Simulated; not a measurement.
# Simulated STM of Cu(110) with every second atom of each close-packed row removed, part 3 of 3

What would an STM show on Cu(110) with every second atom of each close-packed row removed at several biases?

Plane-wave DFT, LDA, built-in PAW (the session's first sound run).

So far, work function, upper face (eV): step 2 (relaxation) 4.72; step 3 (images and spectra) 4.76.

## (4) The same run with other settings

Level of this step: plane-wave DFT, LDA, built-in PAW; Tersoff-Hamann images.

A run with a changed input: it repeats the earlier run that gave the images with kpoints.mp_grid.grid from [16, 12, 1] to [4, 3, 1]; its output block differs too.

Input file input.yaml:

```yaml
crystal:
  lattice:
    - [3.61, 0.0, 0.0]
    - [0.0, 5.1053109602, 0.0]
    - [0.0, 0.0, 22.1053109602]
  atoms:
    - { symbol: Cu, position: [0.0, 0.0, 0.384522978] }
    - { symbol: Cu, position: [0.0, 0.5, 0.384522978] }
    - { symbol: Cu, position: [0.5, 0.25, 0.442261489] }
    - { symbol: Cu, position: [0.5, 0.75, 0.442261489] }
    - { symbol: Cu, position: [0.0, 0.0, 0.4936729445] }
    - { symbol: Cu, position: [0.0, 0.5, 0.4995315179] }
    - { symbol: Cu, position: [0.5, 0.2479856998, 0.5512029644] }
    - { symbol: Cu, position: [0.5, 0.7520143002, 0.5512029644] }
    - { symbol: Cu, position: [0.0, 0.0, 0.5978536769] }
kpoints:
  mp_grid: { grid: [4, 3, 1] }
hamiltonian:
  xc: lda
scf:
  occupations: { method: fermi_dirac, width: 0.05 }
  convergence: { dr2_threshold: 1.0e-09 }
  n_extra_bands: 20
efield:
  axis: 3
  dipole_correction: true
  ramp_position: 0.97
  ramp_width: 0.06
output:
  band_densities: [{ e_range: [-0.5, 0] }, { e_range: [0, 0.5] }]
  write_potential: true
  write_density: true
  volumetric_format: npy
```

Started as:

```sh
$ dft run input.yaml --threads 4 --pin off --max-ram 6144MiB --backend cpu --events-out ev --progress --plain --runs-dir out
```

Numbers of over 12 decimals in the logs are rounded to 6 here.

The program printed:

```text
[...]
Crystal: 9 atoms, lattice volume = 407.405 Å³
Basis set: ecut = 420 eV, 7957 PW (Γ)
Bands: 106, of which v1, the nominal top of the filled ones, is band 86 counted from 1 (85 counted from 0)
Symmetry: 4 space group operations
[...]
k-points: 6 of 12
[...]
SCF iter   1: F=—  HF=-58995.967347 eV  |F-HF|=—  |Δ(HF+E_count)|=         —  Δρ=1.18e-2  dr2=4.01e-1  ethr=1.77e-3  p=0.003 e·Å  D=1.11e-3 V/Å  ΔV_dip=-0.02 eV  dr2_dipole=1.06e-3  V_vac-E_F(+/−)=4.54/4.56 eV  ⟨swp⟩=7.8  Hψ=2781  notcnv=0  defer=25
[...]
SCF iter  16: F=-58995.903561 eV  HF=-58995.903561 eV  |F-HF|=2.35e-9  |Δ(HF+E_count)|=   4.84e-9  Δρ=3.41e-7  dr2=4.15e-10  ethr=1.00e-12  p=0.008 e·Å  D=3.70e-3 V/Å  ΔV_dip=-0.08 eV  dr2_dipole=2.89e-12  V_vac-E_F(+/−)=4.66/4.74 eV  ⟨swp⟩=16.3  Hψ=2772  notcnv=0
SCF 1 converged in 16 iterations: F = -58995.903561 eV  dr2 = 4.15e-10
[...]
SCF converged after 16 iterations
Free energy (F): -58995.903561 eV
[...]
Internal energy: -58995.852706 eV  (E = F + TS)
E sigma→0 (E₀):  -58995.878134 eV
Entropy (-TS):   -0.050855 eV (-5.651 meV/atom)
Fermi energy:    0.821256 eV
Dipole field:    D = 0.003699 V/Å  (p = 0.008329 e·Å, saw-weighted, corrected)
Work function:   Φ+ = 4.6551 eV   Φ− = 4.7368 eV
[...]
--- Band table (eV; the first three rows and the last of 6) ---
  k-point 0: bands = [... 82 lower, -0.4111, -0.0998, 0.8043, 0.8161, 1.8787, 2.0968, 2.1906, 3.5393, ... 16 higher]
  k-point 1: bands = [... 82 lower, -0.6406, -0.6246, -0.4518, 0.3117, 1.7001, 2.7545, 4.3625, 4.7230, ... 16 higher]
  k-point 2: bands = [... 82 lower, -0.5739, 0.0763, 0.7306, 0.9750, 1.0291, 2.4800, 2.9526, 2.9851, ... 16 higher]
  k-point 5: bands = [... 82 lower, -0.5118, 0.1386, 0.1454, 0.4572, 0.7891, 2.0692, 2.0902, 2.8543, ... 16 higher]
--- Band densities, each state counted as filled ---
  window                                       electrons  max residual (eV)  cut levels
  e_range: [-0.5, 0]                            1.333333             3.8e-6           0
  e_range: [0, 0.5]                             1.666667             1.7e-5           0
```

Wall time 12 s (4 threads of Arm Neoverse V1, shared host); peak memory 1.1 GiB; 48 s of CPU time.

```
                                    quantity  this run  earlier run  difference
              work function, upper face (eV)     4.655        4.760       -0.10
              work function, lower face (eV)     4.737        4.811      -0.074
               dipole along the normal (e·Å)  0.008329     0.005245      0.0031
              decay constant at -0.5 V (Å⁻¹)     1.273        1.222       0.051
corrugation at -0.5 V, setpoint from 3 Å (Å)    0.4879       0.6685       -0.18
              decay constant at +0.5 V (Å⁻¹)     1.211        1.240      -0.029
corrugation at +0.5 V, setpoint from 3 Å (Å)    0.5114       0.5944      -0.083
```

What moves beyond 0.01 in its unit (for the dipole 0.5 % and 5e-5 e·Å, for corrugations under 0.1 Å a tenth of their size): dipole along the normal (+0.00308 e·Å), corrugation at -0.5 V, setpoint from 3 Å (-0.181 Å), work function, upper face (-0.104 eV), corrugation at +0.5 V, setpoint from 3 Å (-0.083 Å) and work function, lower face (-0.0742 eV), among others.

The change shows in the results, which are not taken further.

## (5) A changed input: efield.ramp_width = 0.15

Another changed input: it repeats the earlier run that gave the images with efield.ramp_width from 0.06 to 0.15; its output block differs too.

Edit input.yaml of step 4 so:

```diff
@@ -16,3 +16,3 @@
 kpoints:
-  mp_grid: { grid: [4, 3, 1] }
+  mp_grid: { grid: [16, 12, 1] }
 hamiltonian:
@@ -27,3 +27,3 @@
   ramp_position: 0.97
-  ramp_width: 0.06
+  ramp_width: 0.15
 output:
```

The program printed:

```text
[...]
Crystal: 9 atoms, lattice volume = 407.405 Å³
Basis set: ecut = 420 eV, 7957 PW (Γ)
Bands: 106, of which v1, the nominal top of the filled ones, is band 86 counted from 1 (85 counted from 0)
Symmetry: 4 space group operations
[...]
k-points: 63 of 192
[...]
SCF iter   1: F=—  HF=-58996.102456 eV  |F-HF|=—  |Δ(HF+E_count)|=         —  Δρ=1.14e-2  dr2=3.82e-1  ethr=1.77e-3  p=0.002 e·Å  D=1.07e-3 V/Å  ΔV_dip=-0.02 eV  dr2_dipole=1.65e-3  V_vac-E_F(+/−)=4.59/4.61 eV  ⟨swp⟩=8.2  Hψ=30091  notcnv=0  defer=379
[...]
SCF iter  14: F=-58996.036598 eV  HF=-58996.036598 eV  |F-HF|=1.68e-9  |Δ(HF+E_count)|=   5.30e-9  Δρ=3.02e-7  dr2=2.03e-10  ethr=1.00e-12  p=0.005 e·Å  D=2.32e-3 V/Å  ΔV_dip=-0.05 eV  dr2_dipole=2.14e-12  V_vac-E_F(+/−)=4.76/4.81 eV  ⟨swp⟩=16.2  Hψ=28734  notcnv=0
the search or the solves at the SCF's close seem to have found levels that the self-consistency loop had missed (the run counts 1). By its estimate they hold under 1e-12 electrons; where the run keeps them, the occupations were computed again with them
SCF 1 converged in 14 iterations: F = -58996.036598 eV  dr2 = 2.03e-10
[...]
SCF converged after 14 iterations
Free energy (F): -58996.036598 eV
[...]
Internal energy: -58996.010261 eV  (E = F + TS)
E sigma→0 (E₀):  -58996.023430 eV
Entropy (-TS):   -0.026337 eV (-2.926 meV/atom)
Fermi energy:    0.751407 eV
Dipole field:    D = 0.002326 V/Å  (p = 0.005236 e·Å, saw-weighted, corrected)
Work function:   Φ+ = 4.7596 eV   Φ− = 4.8110 eV
[...]
--- Band table (eV; the first three rows and the last of 63) ---
  k-point 0: bands = [... 82 lower, -0.4473, -0.1202, 0.7758, 0.7905, 1.8466, 2.0626, 2.1716, 3.5008, ... 16 higher]
  k-point 1: bands = [... 82 lower, -0.4571, -0.1159, 0.1885, 1.1667, 1.5332, 2.1267, 2.7396, 3.5844, ... 16 higher]
  k-point 2: bands = [... 82 lower, -0.4756, -0.3038, -0.0638, 0.4622, 2.1172, 2.4994, 2.8200, 3.8253, ... 16 higher]
  k-point 62: bands = [... 82 lower, -0.3019, -0.2277, -0.1947, 0.8654, 1.1164, 1.3786, 1.7558, 3.2816, ... 16 higher]
--- Band densities, each state counted as filled ---
  window                                       electrons  max residual (eV)  cut levels
  e_range: [-0.5, 0]                            1.614583             4.4e-6           0
  e_range: [0, 0.5]                             1.447917             3.4e-5           0
```

Elapsed: 2.3 min, on 4 threads; peak memory 2.9 GiB.

Numbers from this step:

| Item | Value |
| --- | --- |
| dipole along the normal | 0.005236 e·Å |
| step between the vacuum levels | -0.05140 eV |

Tip height over the top atom over a1 and a2. Constant current at the density 8.578e-05 e/Å^3, sample bias -0.5 V.

Ten even steps from '0' (2.59 Å) to '9' (3.25 Å):
```
9999999888888888888999999
9999888888777777888888999
8888877777776677777778888
7777666666555555666666777
5555555444444444444555555
3333333333322223333333333
2221111111111111111111122
0000000000000000000000000
0000000000000000000000000
0000000000000000000000000
2221111111111111111111122
3333333333322223333333333
5555555444444444444555555
7777666666555555666666777
8888877777776677777778888
9999888888777777888888999
9999999888888888888999999
9999999988888888889999999
```
Columns: a1 from 0 to 0.96; rows upwards: a2 from 0 to 0.944.

Tip height over the top atom over a1 and a2. Constant current at the density 4.689e-05 e/Å^3, sample bias +0.5 V.

Ten even steps from '_' (2.61 Å) to '@' (3.20 Å):
```
@@@@@@@@@@@@@@@@@@@@@@@@@@@@@@@@@@@@@@@@@@@@@@@@@@
@@@@@@@@@@@@@@@@%%%%%%%%%%%%%%%%%%%%@@@@@@@@@@@@@@
%%%%%%%%%%%%%%%%%%%%%%%%%%%%%%%%%%%%%%%%%%%%%%%%%%
################********************##############
++++++++++++++++++++++++++++++++++++++++++++++++++
------------------================----------------
....::::::::::::::::::::::::::::::::::::::::::::..
____________............................__________
__________________................________________
____________............................__________
....::::::::::::::::::::::::::::::::::::::::::::..
------------------================----------------
++++++++++++++++++++++++++++++++++++++++++++++++++
################********************##############
%%%%%%%%%%%%%%%%%%%%%%%%%%%%%%%%%%%%%%%%%%%%%%%%%%
@@@@@@@@@@@@@@@@%%%%%%%%%%%%%%%%%%%%@@@@@@@@@@@@@@
@@@@@@@@@@@@@@@@@@@@@@@@@@@@@@@@@@@@@@@@@@@@@@@@@@
@@@@@@@@@@@@@@@@@@@@@@@@@@@@@@@@@@@@@@@@@@@@@@@@@@
```
Columns: a1 from 0 to 0.96; rows upwards: a2 from 0 to 0.944.

```
                                    quantity  this run  earlier run  difference
              work function, upper face (eV)     4.760        4.760      3.9e-5
              work function, lower face (eV)     4.811        4.811     -6.2e-5
               dipole along the normal (e·Å)  0.005236     0.005245     -8.7e-6
              decay constant at -0.5 V (Å⁻¹)     1.222        1.222      1.9e-6
corrugation at -0.5 V, setpoint from 3 Å (Å)    0.6685       0.6685     -6.3e-7
              decay constant at +0.5 V (Å⁻¹)     1.240        1.240      1.7e-6
corrugation at +0.5 V, setpoint from 3 Å (Å)    0.5944       0.5944     -5.8e-7
```

Nothing in the table moves by 0.01 in its unit (for the dipole 0.5 % and 5e-5 e·Å).

## (6) Outcome

```json
{
  "work function": "4.76 eV",
  "filled states, sample bias -0.1 V, setpoint the mean density at 3 Å": "corrugation 0.48 Å, highest over Cu",
  "filled states, sample bias -0.1 V, setpoint the mean density at 4.5 Å": "corrugation 0.22 Å, highest 1.4 Å off the nearest upper atom (Cu)",
  "filled states, sample bias -0.5 V, setpoint the mean density at 3 Å": "corrugation 0.67 Å, highest over Cu",
  "filled states, sample bias -0.5 V, setpoint the mean density at 4.5 Å": "corrugation 0.41 Å, highest over Cu",
  "filled states, sample bias -1 V, setpoint the mean density at 3 Å": "corrugation 0.67 Å, highest over Cu",
  "filled states, sample bias -1 V, setpoint the mean density at 4.5 Å": "corrugation 0.36 Å, highest over Cu",
  "empty states, sample bias +0.1 V, setpoint the mean density at 3 Å": "corrugation 0.93 Å, highest over Cu",
  "empty states, sample bias +0.1 V, setpoint the mean density at 4.5 Å": "corrugation 0.64 Å, highest 1.3 Å off the nearest upper atom (Cu)",
  "empty states, sample bias +0.5 V, setpoint the mean density at 3 Å": "corrugation 0.59 Å, highest over Cu",
  "empty states, sample bias +0.5 V, setpoint the mean density at 4.5 Å": "corrugation 0.39 Å, highest 1.3 Å off the nearest upper atom (Cu)",
  "empty states, sample bias +1 V, setpoint the mean density at 3 Å": "corrugation 0.57 Å, highest over Cu",
  "empty states, sample bias +1 V, setpoint the mean density at 4.5 Å": "corrugation 0.40 Å, highest 1.3 Å off the nearest upper atom (Cu)"
}
```

**Reading.** The bright spots lie over Cu or, by bias and height, over a site between the upper atoms in the filled states and over Cu or, by bias and height, over a site between the upper atoms in the empty states, with corrugations from 0.22 to 0.93 Å. Between 3 and 5 Å the density falls as exp(−2κz) with κ from 1.22 to 1.25 Å⁻¹, so the current drops by a factor of 11 to 12 per ångström. Windows of 0.1 eV or less hold few states of the mesh, so their images are sensitive to sampling. The Tersoff-Hamann model takes an s-wave tip and leaves out forces between tip and sample. The in-plane cell was held at the value typed in, not relaxed.

[Logs are printed without paths, hosts, clocks, repeated set-up lines and the standing remarks that a program may print on its own settings, such as how far it seeks lower states.]

[Hosts, paths, dates, database ids (printed as entryN), source tags and the programs' standing remarks are cut or masked in the printed files.]
